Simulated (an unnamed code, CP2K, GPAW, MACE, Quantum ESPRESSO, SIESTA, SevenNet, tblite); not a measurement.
# Coherent Mg-rich inclusion in Li2O (96 atoms) in CP2K, part 2 of 2

Aim: run coherent Mg-rich inclusion in Li2O (96 atoms) in CP2K and see how near its forces come to a plane-wave reference.

Program: CP2K 2026.2; the method stands at each step. Banners, paths, timers and routine set-up lines are dropped from the logs unmarked, and long logs keep their key lines alone; longer cuts are marked.

So far. Step 2 (PBE, DZVP-UZH, 1200/60 Ry, diagonalisation): Forces lie 19 % from the reference's.

## (3) PBE, SZV-MOLOPT-SR, 1200/60 Ry, diagonalisation

Method: Kohn-Sham DFT, PBE, GTH-PBE pseudopotentials, Gaussian and plane waves, SZV-MOLOPT-SR-GTH, diagonalisation.

The input, input.inp:

```
&GLOBAL
  PROJECT cell
  RUN_TYPE ENERGY_FORCE
  PRINT_LEVEL LOW
&END GLOBAL
&FORCE_EVAL
  METHOD QS
  STRESS_TENSOR ANALYTICAL
  &DFT
    BASIS_SET_FILE_NAME BASIS_MOLOPT
    POTENTIAL_FILE_NAME GTH_POTENTIALS
    &MGRID
      CUTOFF 1200
      REL_CUTOFF 60
      NGRIDS 5
    &END MGRID
    &QS
      EPS_DEFAULT 1.0E-12
    &END QS
    &SCF
      SCF_GUESS ATOMIC
      EPS_SCF 5.0E-06
      MAX_SCF 200
      ADDED_MOS 46
      &DIAGONALIZATION
        ALGORITHM STANDARD
      &END DIAGONALIZATION
      &SMEAR ON
        METHOD FERMI_DIRAC
        ELECTRONIC_TEMPERATURE [K] 580
      &END SMEAR
      &MIXING
        METHOD BROYDEN_MIXING
        ALPHA 0.15
        NBROYDEN 12
      &END MIXING
      &PRINT
        &RESTART OFF
        &END RESTART
      &END PRINT
    &END SCF
    &XC
      &XC_FUNCTIONAL PBE
      &END XC_FUNCTIONAL
    &END XC
    &PRINT
      &MULLIKEN ON
      &END MULLIKEN
      &HIRSHFELD ON
        SHAPE_FUNCTION DENSITY
      &END HIRSHFELD
      &MO ON
        EIGENVALUES T
        OCCUPATION_NUMBERS T
        MO_INDEX_RANGE 209 232
        &EACH
          QS_SCF 0
        &END EACH
        ADD_LAST NUMERIC
      &END MO
    &END PRINT
  &END DFT
  &SUBSYS
    &CELL
      A 9.22000 0.00000 0.00000
      B 0.00000 9.22000 0.00000
      C 0.00000 0.00000 9.22000
    &END CELL
    &COORD
[... 96 atom lines left out: the same atoms as in the first run ...]
    &END COORD
    &KIND O
      BASIS_SET SZV-MOLOPT-SR-GTH-q6
      POTENTIAL GTH-PBE-q6
    &END KIND
    &KIND Li
      BASIS_SET SZV-MOLOPT-SR-GTH-q3
      POTENTIAL GTH-PBE-q3
    &END KIND
    &KIND Mg
      BASIS_SET SZV-MOLOPT-SR-GTH-q10
      POTENTIAL GTH-PBE-q10
    &END KIND
  &END SUBSYS
  &PRINT
    &FORCES ON
    &END FORCES
    &STRESS_TENSOR ON
    &END STRESS_TENSOR
  &END PRINT
&END FORCE_EVAL
```

Command:

```bash
OMP_NUM_THREADS=2 cp2k.psmp -i input.inp > output.txt
```

Numbers of over 12 decimals in the logs are rounded to 6 here.

Log:

```text
CP2K| version string:                                       CP2K version 2026.2
 CP2K| Input file name                                                 input.inp
 GLOBAL| Basis set file name                                        BASIS_MOLOPT
 GLOBAL| Potential file name                                      GTH_POTENTIALS
 GLOBAL| Run type                                                   ENERGY_FORCE
 GLOBAL| Total number of message passing processes                             1
 GLOBAL| Number of threads for this process                                    2
 TOTAL NUMBERS AND MAXIMUM NUMBERS
  Total number of            - Atomic kinds:                                   3
                             - Atoms:                                         96
[... lines left out ...]
                        Smear method:                                FERMI_DIRAC
[... lines left out ...]
 Number of electrons:                                                        440
[... lines left out ...]
  Step     Update method    Convergence         Total energy    Change
[... lines left out ...]
  *** SCF run converged in    20 steps ***
[... lines left out ...]
  Fermi energy:                                                 0.409331
  Total energy:                                             -1434.208937
  Total energy (extrapolated to T->0):                      -1434.205892
[... lines left out ...]
 MO| E(Fermi):            0.409331 a.u.         11.138465 eV
[... lines left out ...]
 !-----------------------------------------------------------------------------!
 !-----------------------------------------------------------------------------!
                           Hirshfeld Charges
  #Atom  Element  Kind  Ref Charge     Population                    Net charge
      1       O      1       6.000          6.531                        -0.531
      2       Li     2       3.000          2.755                         0.245
      3       Mg     3      10.000          9.458                         0.542
[...]
95       Li     2       3.000          2.758                         0.242
     96       Li     2       3.000          2.767                         0.233
  Total Charge                                                           -0.000
 !-----------------------------------------------------------------------------!
 ENERGY| Total FORCE_EVAL ( QS ) energy [hartree]          -1434.208941
 FORCES| Atomic forces [hartree/bohr]
 FORCES|   Atom     x               y               z               |f|
 FORCES|      1 -2.70685334E-03 -8.47303648E-03 -5.53172418E-03   1.04747016E-02
 FORCES|      2 -1.91587729E-04 -4.31121338E-03  1.09239899E-03   4.45158424E-03
 FORCES|      3 -7.02535379E-02 -4.52094418E-02 -6.38246831E-02   1.05133455E-01
[...]
FORCES|     95  6.05564286E-03 -2.43632702E-03  5.77064934E-03   8.71245623E-03
 FORCES|     96  9.10351253E-03  6.18058254E-03  2.33039202E-02   2.57710348E-02
 FORCES| Sum    -2.84786998E-02  1.02568571E-02 -8.27288445E-03
 FORCES| Total atomic force                                       3.13796125E-02
 STRESS| Analytical stress tensor [bar]
 STRESS|                        x                   y                   z
 STRESS|      x        3.90924739687E+05  -1.65814652132E+03  -2.08088329547E+03
 STRESS|      y       -1.65814652132E+03   3.89522914742E+05   5.77169727383E+02
 STRESS|      z       -2.08088329547E+03   5.77169727383E+02   3.85147122300E+05
 STRESS| 1/3 Trace                                             3.88531592243E+05
```

Against the reference:

```yaml
r_m_s_force_component: 1.08 eV/Å
r_m_s_difference_of_force_components: 414.2 meV/Å
longest_difference_of_force_vectors: 2165 meV/Å
force_difference_over_r_m_s_force: 55.64 %
slope_of_forces_against_the_reference_s: 1.398
correlation_of_force_components: 0.9635
pressure: 38.85 GPa
pressure_difference: 26.31 GPa
```

This is a coarse setting, run to see what it loses.

Against the first run (19 %), the force difference from the reference is 56 %, with 280 basis functions against 824; this set comes with other potentials too, so the change isn't the basis's alone.

The difference per atom is largest on Mg (1.5 eV/Å on average, against 0.57 on Li). The forces add up to 1.6 eV/Å instead of zero, usually a sign of too coarse a grid.

## (4) All runs compared

Differences are against the plane-wave reference, forces as r.m.s. over components; share is that over the reference's r.m.s. force, slope the least-squares factor from reference forces to these. Total energies of different programs have different zeros and aren't compared.

```
                                                          run  Δ force, r.m.s. (meV/Å)  share (%)  slope  Δ pressure (GPa)
                                                    reference                        -          -      -                 -
              CP2K PBE, DZVP-UZH, 1200/60 Ry, diagonalisation                      142       19.0  1.083              3.39
CP2K PBE, SZV-MOLOPT-SR, 1200/60 Ry, diagonalisation (coarse)                      414       55.6  1.398              26.3
```

Rows marked coarse were listed beforehand as settings not expected to be converged; some can still land near the reference.

## (5) Outcome

* nearest in forces: CP2K PBE, DZVP-UZH, 1200/60 Ry, diagonalisation, 19 %

In words: The PBE run in local orbitals, coarse settings apart, differs by 19 % (CP2K PBE, DZVP-UZH, 1200/60 Ry, diagonalisation); basis, grid and potentials can all enter. Runs with settings chosen to be coarse differ by 56 % (CP2K PBE, SZV-MOLOPT-SR, 1200/60 Ry, diagonalisation), their programs' other errors included. CP2K PBE, SZV-MOLOPT-SR, 1200/60 Ry, diagonalisation stiffens the forces by a factor of 1.40 while following their directions (correlation 0.963); the slopes of the 2 CP2K runs lie between 1.08 and 1.40; the difference isn't even, but is largest on one element. In pressure, CP2K PBE, SZV-MOLOPT-SR, 1200/60 Ry, diagonalisation misses by +26.3 GPa, at the same functional. The potentials hold different valence shells: 376 electrons in the reference, 440 in CP2K with SZV-MOLOPT-SR; this bears on differences. The reference's pressure holds the uncorrected Pulay stress of its 60 Ry basis, so small pressure differences, and their order, may be the reference's own error. The reference's pressure of 13 GPa says that the cell would expand at this level of theory. The electronic-structure runs sample only Γ, in a cell whose shortest periodic width is 9 Å.

[Also dropped from logs without a mark: logging warnings of Python, and SIESTA's first energy breakdown and zero terms.]

[Logs are printed without paths, hosts, clocks, repeated set-up lines and the standing remarks that a program may print on its own settings, such as how far it seeks lower states.]

[Hosts, paths, dates, database ids (printed as entryN), source tags and the programs' standing remarks are cut or masked in the printed files.]

[This study's Quantum ESPRESSO runs used version 7.5.]
